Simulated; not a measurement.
Computed results, one entry a study.

**Relaxing generalised stacking fault on (111) (glide set) of a Ge-Sn solid solution (48 atoms)**

The cell holds 48 atoms: 34 Ge and 14 Sn. Its edges and angles: a = 8.334 Å, b = 7.218 Å, c = 20.867 Å, α = 90.0°, β = 79.5°, γ = 90.0°. It derives from Ge and Sn. diamond-structure Ge (a = 5.8932 A), cell with z along [111], 2 x 1 x 2 periods; the third cell vector is tilted by 0.917 of 1/2[1-10] and lengthened by 0.1 A, so the cell holds one fault (glide set); displaced by a Gaussian of 0.01 A; 14 of 48 Ge sites given to Sn at random (lattice constant by Vegard's rule between Ge and Sn); then relaxed. The structure's axis is c.

| Quantity | Value |
| --- | --- |
| method | Kohn-Sham DFT, PBE, PAW (set soft_2), plane waves |
| program | unnamed code |
| settings of one run | cutoff 420 eV, 2×2×1 k-mesh, Gaussian occupations, smearing width 0.025 eV, threads 4, repeats 1×1×1 |
| cost | 4 runs, 9.9 min in all on 4 threads of Arm Neoverse N1, shared host (the runs of this entry) |
| notes | The program’s warnings: slots ram shed. The host structure and its lattice constant were typed by rule, without a check against the phase diagram. |
| energy change in the relaxation | -120.4 meV/atom |
| r.m.s. displacement | 0.179 Å |
| largest displacement | 0.342 Å |
| free energy per atom | -4799.2565 eV/atom |
| density | 5.559 g/cm³ |
| pressure | 3.886 GPa |
| r.m.s. force component | 0.01356 eV/Å |
| spacing of highest filled and lowest empty level | 0.0749 eV |
| wall time of the 3 DFT runs | 9.9 min |

Relaxation lowers the energy by 120 meV/atom and moves atoms by 0.18 Å r.m.s.; the r.m.s. force component goes from 1.1 to 0.014 eV/Å. Layers on the two sides of the fault moved in opposite directions along the plane, so much of the imposed slip has spread into a shear of the crystal. First to last step the energy falls by 5.778 eV; the largest move, 0.34 Å, is that of Ge1.

[Hosts, paths, dates, database ids (printed as entryN), source tags and the programs' standing remarks are cut or masked in the printed files.]
